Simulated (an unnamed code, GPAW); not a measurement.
**Optical response of Sr3SiS (model structure)**

Aim: the dielectric function of Sr3SiS (model structure), and the optical constants that follow from it. The cell was made here by substitution or stacking, whether or not such a phase is known. It was built so: All O replaced by S and Sn replaced by Si in the Pm-3m structure of Sr3SnO. The cell is first relaxed with the unnamed code.

Program: GPAW 26.7.0. Level of theory: DFT, revPBE, plane-wave PAW (GPAW data sets), scalar-relativistic, RPA, optical limit. Results are calculated unless marked as measured.

**1. Starting point**

Symmetry: Pm-3m, No. 221, cubic system. The conventional cell has a = 5.184 Å, b = 5.184 Å, c = 5.184 Å, α = 90.00°, β = 90.00°, γ = 90.00°. Nearest to Sr lie 2 S at 2.59 Å and 8 Sr at 3.67 Å and 4 Si at 3.67 Å. Nearest to S lie 6 Sr at 2.59 Å. Si has 12 Sr at 3.67 Å nearest. All O replaced by S and Sn replaced by Si in the Pm-3m structure of Sr3SnO. Farther neighbours and most contacts between anions are not listed.

Structure file:

```cif
data_structure
_symmetry_space_group_name_H-M 'P 1'
_symmetry_Int_Tables_number 1
_cell_length_a 5.1842
_cell_length_b 5.1842
_cell_length_c 5.1842
_cell_angle_alpha 90.000
_cell_angle_beta 90.000
_cell_angle_gamma 90.000
_cell_volume 139.33
loop_
_atom_site_label
_atom_site_type_symbol
_atom_site_fract_x
_atom_site_fract_y
_atom_site_fract_z
_atom_site_occupancy
Sr1 Sr 0.50000 0.50000 0.00000 1
Sr2 Sr 0.50000 0.00000 0.50000 1
Sr3 Sr 0.00000 0.50000 0.50000 1
S4 S 0.50000 0.50000 0.50000 1
Si5 Si 0.00000 0.00000 0.00000 1
```

**2. Relaxation**

Spectra hang on bond lengths, so the cell is first brought to its minimum.

This step: DFT, revPBE, plane-wave PAW, default files, scalar-relativistic, relaxation (unnamed code).

Input file input.yaml:

```yaml
crystal:
  lattice:
    - [5.18416203, 0.0, 0.0]
    - [0.0, 5.18416203, 0.0]
    - [0.0, 0.0, 5.18416203]
  atoms:
    - { symbol: Sr, position: [0.5, 0.5, 0.0] }
    - { symbol: Sr, position: [0.5, 0.0, 0.5] }
    - { symbol: Sr, position: [0.0, 0.5, 0.5] }
    - { symbol: S, position: [0.5, 0.5, 0.5] }
    - { symbol: Si, position: [0.0, 0.0, 0.0] }
kpoints:
  mp_grid: { grid: [5, 5, 5] }
scf:
  occupations: { method: fermi_dirac, width: 0.05 }
hamiltonian:
  xc: revpbe
output:
  forces: true
  stress: true
relax:
  f_tol: 0.02
  max_steps: 50
  cell: {}
```

Launch:

```bash
> dft run input.yaml --threads 1 --pin off --max-ram 4096MiB --backend cpu --events-out ev --progress --plain --runs-dir out
```

Numbers of over 12 decimals in the logs are rounded to 6 here.

The log of the run:

```text
Engine: dft, aarch64-unknown-linux-gnu
Pseudopotentials: kind: paw
Pseudopotential: Sr, paw, valence charge 10, recommended cutoff 420 eV (normal), Sr.paw
Pseudopotential: S, paw, valence charge 6, recommended cutoff 420 eV (normal), S.paw
Pseudopotential: Si, paw, valence charge 4, recommended cutoff 420 eV (normal), Si.paw
Functional definition: revPBE
  parameter kappa = 1.245
  parameter beta = 0.066725
  exchange = pbe_x(kappa = kappa, mu = beta*pi^2/3)
  correlation = pbe_c(beta = beta)
Crystal: 5 atoms, lattice volume = 139.327 Å³
Basis set: ecut = 420 eV, 2777 PW (Γ), exchange–correlation on 72×72×72 points (8 copies of the dense FFT grid, shifted against one another)
Bands: 25, of which v1, the nominal top of the filled ones, is band 20 counted from 1 (19 counted from 0)
Symmetry: 48 space group operations
Space group: Pm-3m (ITA 221), of the structure as read, at distance tolerance 5.2e-5 Å
k-points: 10 of 125
Non-local potential: Sr, projectors of the file, l = 0: 3, l = 1: 2, l = 2: 2
Non-local potential: S, projectors of the file, l = 0: 2, l = 1: 2, l = 2: 2
Non-local potential: Si, projectors of the file, l = 0: 2, l = 1: 2, l = 2: 2
PAW form: soft (Blöchl's): semilocal exchange-correlation on the pseudo side does not see the compensation charge
PAW frozen core: Sr, regenerated for the run's functional, and the local potential with it (the file was generated under x = pbe(κ = 0.804, μ = 0.219515), c = pbe(β = 0.066725))
PAW frozen core: S, regenerated for the run's functional, and the local potential with it (the file was generated under x = pbe(κ = 0.804, μ = 0.219515), c = pbe(β = 0.066725))
PAW frozen core: Si, regenerated for the run's functional, and the local potential with it (the file was generated under x = pbe(κ = 0.804, μ = 0.219515), c = pbe(β = 0.066725))
PAW one-centre angular grid: Sr, 110 points (default); XC on 64 Gauss nodes
PAW one-centre angular grid: S, 110 points (default); XC on 64 Gauss nodes
PAW one-centre angular grid: Si, 110 points (default); XC on 64 Gauss nodes
Initial density: superposition of atomic densities (neutral atoms: chi_scale 0, normalization atom), corrected by the library's trained network
Initial wavefunctions: pseudopotential atomic-orbital guess
Functional: x = revpbe(κ = 1.245, μ = 0.219515), c = pbe(β = 0.066725)
SCF iter   1: F=—  HF=-12192.217916 eV  |F-HF|=—  |Δ(HF+E_count)|=         —  Δρ=4.52e-3  dr2=1.16e-1  ethr=1.77e-3  ⟨swp⟩=10.8  Hψ=3642  notcnv=0  defer=2
automatic band count: the SCF goes on with 30 bands, as 25 were too few: the levels above may hold too much charge
preconditioner: auto → Kerker (q_TF=auto, 2.216 Å⁻¹)  [metal: Δε(μ)=0.070 eV  Ē_g=6.099 eV  σ=0.050 eV  W_gap=0.31  n_scr=26 (ndim 8)  ℏωp=11.8 eV  f_vac=0.000  D(μ)=0.64/eV (n_scr^D=0)]
SCF iter   2: F=—  HF=-12192.194017 eV  |F-HF|=—  |Δ(HF+E_count)|=   2.39e-2  Δρ=2.48e-3  dr2=3.97e-2  ethr=2.89e-4  ⟨swp⟩=1.9  Hψ=398  notcnv=0  defer=7
SCF iter   3: F=—  HF=-12192.182740 eV  |F-HF|=—  |Δ(HF+E_count)|=   1.13e-2  Δρ=8.84e-4  dr2=4.36e-3  ethr=9.94e-5  ⟨swp⟩=2.3  Hψ=418  notcnv=0  defer=10
SCF iter   4: F=—  HF=-12192.181656 eV  |F-HF|=—  |Δ(HF+E_count)|=   1.08e-3  Δρ=3.06e-4  dr2=2.15e-4  ethr=1.09e-5  ⟨swp⟩=2.5  Hψ=408  notcnv=0  defer=10
SCF iter   5: F=—  HF=-12192.181642 eV  |F-HF|=—  |Δ(HF+E_count)|=   1.38e-5  Δρ=6.56e-5  dr2=8.65e-6  ethr=5.36e-7  ⟨swp⟩=2.4  Hψ=435  notcnv=0  defer=10
SCF iter   6: F=—  HF=-12192.181912 eV  |F-HF|=—  |Δ(HF+E_count)|=   2.70e-4  Δρ=1.65e-5  dr2=5.31e-7  ethr=2.16e-8  ⟨swp⟩=2.0  Hψ=462  notcnv=0  defer=12
SCF iter   7: F=-12192.181913 eV  HF=-12192.181913 eV  |F-HF|=2.90e-8  |Δ(HF+E_count)|=   1.61e-7  Δρ=6.29e-6  dr2=7.78e-8  ethr=2.50e-10  ⟨swp⟩=5.0  Hψ=1005  notcnv=0
SCF 1 converged in 7 iterations: F = -12192.181913 eV  dr2 = 7.78e-8
  greatest PAW one-centre occupation: 0.987 electrons in one spin orbital (limit 2), on the Sr atom at site 2 (counted from 0), in its partial waves of l = 0
relax step   1: F+E_penalty+E_count = -12192.18191262 eV  Δ(F+E_penalty+E_count) = +0.000e0 eV  max|allowed force component| = 2.643e-30 eV/Å  Δτ_max = 0.0000 Å  P = +13.293 GPa  Ω = 139.327 Å³  (7 SCF iters, dr2 threshold 1.00e-7 eV, accepted)
Crystal: 5 atoms, lattice volume = 160.713 Å³
Basis set: ecut = 420 eV, 3119 PW (Γ), exchange–correlation on 72×72×72 points (8 copies of the dense FFT grid, shifted against one another)
Bands: 30, of which v1, the nominal top of the filled ones, is band 20 counted from 1 (19 counted from 0)
Initial density: handed on by an earlier stage of this run
Initial wavefunctions: those handed on with the density
iter 1 solved again at ethr=2.94e-4 eV; its pass at ethr=3.10e-3 eV (dr2=1.18e-1 eV) is discarded
SCF iter   1: F=—  HF=-12193.309331 eV  |F-HF|=—  |Δ(HF+E_count)|=         —  Δρ=4.55e-3  dr2=1.15e-1  ethr=2.94e-4  ⟨swp⟩=2.1  Hψ=1876  notcnv=0
preconditioner: auto → Resta (q_TF=auto, 2.164 Å⁻¹)  ε∞=4.6  [insulator: Δε(μ)=0.229 eV  Ē_g=5.791 eV  σ=0.050 eV  W_gap=0.81  n_scr=26 (ndim 8)  ℏωp=11.0 eV  f_vac=0.000  D(μ)=0.22/eV (n_scr^D=0)  ε∞_Penn≈4.6]
SCF iter   2: F=—  HF=-12193.286059 eV  |F-HF|=—  |Δ(HF+E_count)|=   2.33e-2  Δρ=1.82e-3  dr2=1.37e-2  ethr=2.87e-4  ⟨swp⟩=2.7  Hψ=468  notcnv=0
preconditioner: auto → Kerker (q_TF=auto, 2.164 Å⁻¹)  [metal: Δε(μ)=0.094 eV  Ē_g=5.798 eV  σ=0.050 eV  W_gap=0.43  n_scr=26 (ndim 8)  ℏωp=11.0 eV  f_vac=0.000  D(μ)=0.51/eV (n_scr^D=0)]
SCF iter   3: F=—  HF=-12193.285877 eV  |F-HF|=—  |Δ(HF+E_count)|=   1.82e-4  Δρ=9.76e-4  dr2=3.08e-3  ethr=3.43e-5  ⟨swp⟩=2.1  Hψ=423  notcnv=0  defer=1
SCF iter   4: F=—  HF=-12193.286742 eV  |F-HF|=—  |Δ(HF+E_count)|=   8.66e-4  Δρ=1.87e-4  dr2=1.05e-4  ethr=7.69e-6  ⟨swp⟩=2.9  Hψ=469  notcnv=0  defer=2
SCF iter   5: F=—  HF=-12193.287144 eV  |F-HF|=—  |Δ(HF+E_count)|=   4.01e-4  Δρ=5.05e-5  dr2=6.01e-6  ethr=2.64e-7  ⟨swp⟩=2.9  Hψ=504  notcnv=0  defer=2
SCF iter   6: F=—  HF=-12193.287147 eV  |F-HF|=—  |Δ(HF+E_count)|=   3.71e-6  Δρ=1.65e-5  dr2=8.50e-7  ethr=1.50e-8  ⟨swp⟩=2.1  Hψ=371  notcnv=0  defer=2
SCF iter   7: F=-12193.287148 eV  HF=-12193.287148 eV  |F-HF|=1.79e-8  |Δ(HF+E_count)|=   4.09e-7  Δρ=3.72e-6  dr2=3.07e-8  ethr=1.25e-9  ⟨swp⟩=4.3  Hψ=930  notcnv=0
SCF 2 converged in 7 iterations: F = -12193.287148 eV  dr2 = 3.07e-8
relax step   2: F+E_penalty+E_count = -12193.28714766 eV  Δ(F+E_penalty+E_count) = -1.105e0 eV  max|allowed force component| = 6.416e-30 eV/Å  Δτ_max = 0.0000 Å  P = +4.280 GPa  Ω = 160.713 Å³  energy of the carried Pulay correction = -8.820e-4 eV  (7 SCF iters, dr2 threshold 5.00e-7 eV, accepted)
Crystal: 5 atoms, lattice volume = 173.316 Å³
Basis set: ecut = 420 eV, 3407 PW (Γ), exchange–correlation on 72×72×72 points (8 copies of the dense FFT grid, shifted against one another)
iter 1 solved again at ethr=5.02e-5 eV; its pass at ethr=3.10e-3 eV (dr2=2.01e-2 eV) is discarded
SCF iter   1: F=—  HF=-12193.494652 eV  |F-HF|=—  |Δ(HF+E_count)|=         —  Δρ=1.87e-3  dr2=1.95e-2  ethr=5.02e-5  ⟨swp⟩=1.5  Hψ=1807  notcnv=0
preconditioner: auto → Resta (q_TF=auto, 2.137 Å⁻¹)  ε∞=4.5  [insulator: Δε(μ)=0.166 eV  Ē_g=5.619 eV  σ=0.050 eV  W_gap=0.68  n_scr=26 (ndim 8)  ℏωp=10.6 eV  f_vac=0.000  D(μ)=0.26/eV (n_scr^D=0)  ε∞_Penn≈4.5]
SCF iter   2: F=—  HF=-12193.491593 eV  |F-HF|=—  |Δ(HF+E_count)|=   3.06e-3  Δρ=8.42e-4  dr2=2.42e-3  ethr=4.87e-5  ⟨swp⟩=2.0  Hψ=330  notcnv=0
SCF iter   3: F=—  HF=-12193.492020 eV  |F-HF|=—  |Δ(HF+E_count)|=   4.27e-4  Δρ=4.33e-4  dr2=5.38e-4  ethr=6.06e-6  ⟨swp⟩=2.1  Hψ=364  notcnv=0
SCF iter   4: F=—  HF=-12193.492353 eV  |F-HF|=—  |Δ(HF+E_count)|=   3.33e-4  Δρ=7.07e-5  dr2=1.62e-5  ethr=1.34e-6  ⟨swp⟩=3.0  Hψ=507  notcnv=0
SCF iter   5: F=—  HF=-12193.492817 eV  |F-HF|=—  |Δ(HF+E_count)|=   4.64e-4  Δρ=2.04e-5  dr2=9.37e-7  ethr=4.04e-8  ⟨swp⟩=2.0  Hψ=476  notcnv=0
SCF iter   6: F=-12193.492817 eV  HF=-12193.492817 eV  |F-HF|=3.05e-8  |Δ(HF+E_count)|=   1.70e-7  Δρ=4.71e-6  dr2=4.53e-8  ethr=1.25e-9  ⟨swp⟩=5.0  Hψ=974  notcnv=0
SCF 3 converged in 6 iterations: F = -12193.492817 eV  dr2 = 4.53e-8
relax step   3: F+E_penalty+E_count = -12193.49281744 eV  Δ(F+E_penalty+E_count) = -2.057e-1 eV  max|allowed force component| = 2.196e-30 eV/Å  Δτ_max = 0.0000 Å  P = +1.165 GPa  Ω = 173.316 Å³  energy of the carried Pulay correction = -1.346e-3 eV  (6 SCF iters, dr2 threshold 5.00e-7 eV, accepted)
[...]
relax step   4: F+E_penalty+E_count = -12193.51447005 eV  Δ(F+E_penalty+E_count) = -2.165e-2 eV  max|allowed force component| = 4.930e-31 eV/Å  Δτ_max = 0.0000 Å  P = +0.197 GPa  Ω = 178.548 Å³  energy of the carried Pulay correction = -1.528e-3 eV  (5 SCF iters, dr2 threshold 5.00e-7 eV, accepted)
[...]
relax step   5: F+E_penalty+E_count = -12193.51514277 eV  Δ(F+E_penalty+E_count) = -6.727e-4 eV  max|allowed force component| = 8.710e-30 eV/Å  Δτ_max = 0.0000 Å  P = -0.002 GPa  Ω = 179.720 Å³  energy of the carried Pulay correction = -1.567e-3 eV  (4 SCF iters, dr2 threshold 9.72e-8 eV, accepted)
Basis set: ecut = 420 eV, 3431 PW (Γ), exchange–correlation on 80×80×80 points (8 copies of the dense FFT grid, shifted against one another)
Initial wavefunctions: pseudopotential atomic-orbital guess (no wavefunctions were taken with the density)
iter 1 solved again at ethr=3.92e-7 eV; its pass at ethr=3.10e-3 eV (dr2=1.57e-4 eV) is discarded
SCF iter   1: F=—  HF=-12193.518773 eV  |F-HF|=—  |Δ(HF+E_count)|=         —  Δρ=1.28e-4  dr2=3.68e-6  ethr=3.92e-7  ⟨swp⟩=3.8  Hψ=2780  notcnv=0
preconditioner: auto → Resta (q_TF=auto, 2.124 Å⁻¹)  ε∞=4.5  [insulator: Δε(μ)=0.184 eV  Ē_g=5.521 eV  σ=0.050 eV  W_gap=0.62  n_scr=26 (ndim 8)  ℏωp=10.4 eV  f_vac=0.000  D(μ)=0.34/eV (n_scr^D=0)  ε∞_Penn≈4.5]
SCF iter   2: F=—  HF=-12193.518914 eV  |F-HF|=—  |Δ(HF+E_count)|=   1.41e-4  Δρ=6.75e-5  dr2=9.27e-7  ethr=9.19e-9  ⟨swp⟩=2.0  Hψ=480  notcnv=0
SCF iter   3: F=—  HF=-12193.518931 eV  |F-HF|=—  |Δ(HF+E_count)|=   1.62e-5  Δρ=6.20e-6  dr2=4.45e-8  ethr=2.32e-9  ⟨swp⟩=2.0  Hψ=506  notcnv=0
SCF iter   4: F=—  HF=-12193.518931 eV  |F-HF|=—  |Δ(HF+E_count)|=   1.27e-7  Δρ=1.34e-6  dr2=1.92e-9  ethr=1.11e-10  ⟨swp⟩=2.0  Hψ=371  notcnv=0
SCF iter   5: F=—  HF=-12193.518931 eV  |F-HF|=—  |Δ(HF+E_count)|=   4.40e-9  Δρ=2.79e-7  dr2=2.54e-10  ethr=4.80e-12  ⟨swp⟩=2.0  Hψ=487  notcnv=0
SCF iter   6: F=-12193.518931 eV  HF=-12193.518931 eV  |F-HF|=9.09e-12  |Δ(HF+E_count)|=  1.31e-10  Δρ=7.66e-8  dr2=1.68e-11  ethr=1.00e-12  ⟨swp⟩=5.1  Hψ=1023  notcnv=0
SCF 6 converged in 6 iterations: F = -12193.518931 eV  dr2 = 1.68e-11
relax step   6: F+E_penalty+E_count = -12193.51893065 eV  Δ(F+E_penalty+E_count) = -3.788e-3 eV  max|allowed force component| = 3.103e-30 eV/Å  Δτ_max = 0.0000 Å  P = +0.022 GPa  Ω = 179.720 Å³  stress off target by 2.24e-2 GPa  SCF on the basis re-selected at this cell (its energy is not comparable with the rows above)  (6 SCF iters)
basis re-selected at this cell: Δ(F+E_penalty+E_count) = -3.788e-3 eV, ΔP = +0.024 GPa vs the last step (what re-selecting the basis moved, of the pressure what is left beyond the Pulay correction that the steps carried, after the strain that the cell walked since its last selection, with what the two solves' SCF thresholds leave and, on support functions, any second-order correction that the steps lacked; it is no measure of the basis error at this ecutwfc). The dense FFT grid was sized anew with the basis: this SCF ran on 40×40×40 points, the steps before it on 36×36×36, so part of this shift can come from that change (see relax.cell in the input reference). [rest of the remark cut]
SCF converged after 6 iterations
Free energy (F): -12193.518931 eV
Harris-Foulkes:  -12193.518931 eV  (|F-HF|=9.09e-12)
Internal energy: -12193.516092 eV  (E = F + TS)
E sigma→0 (E₀):  -12193.517511 eV
Entropy (-TS):   -0.002839 eV (-0.568 meV/atom)
Fermi energy:    6.409221 eV
--- Per-component energies (eV) ---
  E_band       = -372.035744
  E_kinetic    = 877.912392
  E_local      = -2538.343257  (includes V_loc(G=0)·N_el)
  E_nonlocal   = 655.923779
  E_hartree    = 688.198697
  E_xc         = -671.529017
  E_vxc        = -617.352918  (∫ρ·V_xc dr)
  E_paw        = -9213.835880  (= ΣΔE_a)
  E_vpaw       = -126.573149  (= ΣTr[D̂ρ^β])
  E_aug_tail   = 0.000005  (compensation charges beyond the density's cutoff)
  E_ewald      = -1991.652373
  E_core_change = -0.190438  (= ΣΔE_core)
  E_smearing   = -0.002839  (= −TS)
  E_closure    = 0.000000  (closes the sum)
  Σ components = -12193.518931   (vs F -12193.518931, Δ=0.00e0)
--- Forces (eV/Å), atoms counted from 1 ---
  atom   1  Sr    -0.00000000    -0.00000000     0.00000000
  atom   2  Sr     0.00000000    -0.00000000     0.00000000
  atom   3  Sr    -0.00000000     0.00000000    -0.00000000
  atom   4  S      0.00000000     0.00000000     0.00000000
  atom   5  Si     0.00000000     0.00000000     0.00000000
  max |Σ_I F_I| component: 3.50e-30 eV/Å
--- Stress (GPa, compression-positive) ---
        0.022438      -0.000000      -0.000000
       -0.000000       0.022438      -0.000000
       -0.000000      -0.000000       0.022438
  P = ⅓ Tr σ = 0.0224 GPa (0.224 kbar)
--- Relaxed structure (5 steps of the walk, 5 accepted, 1 SCFs on fresh bases) ---
  F+E_penalty+E_count = -12193.51893065 eV   max|allowed force component| = 3.103e-30 eV/Å   (the final SCF, on the basis selected at the relaxed cell)
  cell:  # Å, volume = 179.7200 Å³
    - [5.643287, 0, 0]
    - [0, 5.643287, 0.0]
    - [0, 0.0, 5.643287]
  atoms:
    - { symbol: Sr, position: [0.500000, 0.500000, 0] }
    - { symbol: Sr, position: [0.500000, 0, 0.500000] }
    - { symbol: Sr, position: [0, 0.500000, 0.500000] }
    - { symbol: S, position: [0.500000, 0.500000, 0.500000] }
    - { symbol: Si, position: [0, 0, 0] }
```

Run time: 17 s. Hardware: 1 thread of Arm Neoverse V1, shared host; peak memory 0.45 GiB.

Relaxation path:

```tsv
step	energy less that of the first step (eV)	largest force component (eV/Å)	pressure (GPa)	volume (Å³)
1	0.0000	0.0000	13.29	139.33
2	-1.1052	0.0000	4.28	160.71
3	-1.3109	0.0000	1.16	173.32
4	-1.3326	0.0000	0.20	178.55
5	-1.3332	0.0000	0.00	179.72
6*	-1.3370	0.0000	0.02	179.72
```

Relaxation steps marked * repeat the geometry before them on a plane-wave basis chosen anew for their cell, so energy and pressure can jump there.

The run keeps the 48 symmetry operations that it works with, so distortions that break them were not tested.

```tsv
conventional cell, symmetrised	before	after	change
a (Å)	5.184	5.643	+8.9 %
b (Å)	5.184	5.643	+8.9 %
c (Å)	5.184	5.643	+8.9 %
volume (Å³/atom)	27.87	35.94	+29.0 %
```

Final coordinates:

```
Sr S Si
1.0
     5.64329    0.00000    0.00000
     0.00000    5.64329    0.00000
     0.00000    0.00000    5.64329
Sr S Si
3 1 1
Direct
  0.50000 0.50000 0.00000
  0.50000 0.00000 0.50000
  0.00000 0.50000 0.50000
  0.50000 0.50000 0.50000
  0.00000 0.00000 0.00000
```

The relaxation ends with a pressure of 0.02 GPa.

[end of part 1 of 3]

[Machine, clock and banner lines and Python warnings are left out of the logs.]

[Logs are printed without paths, hosts, clocks, repeated set-up lines and the standing remarks that a program may print on its own settings, such as how far it seeks lower states.]

[Hosts, paths, dates, database ids (printed as entryN), source tags and the programs' standing remarks are cut or masked in the printed files.]
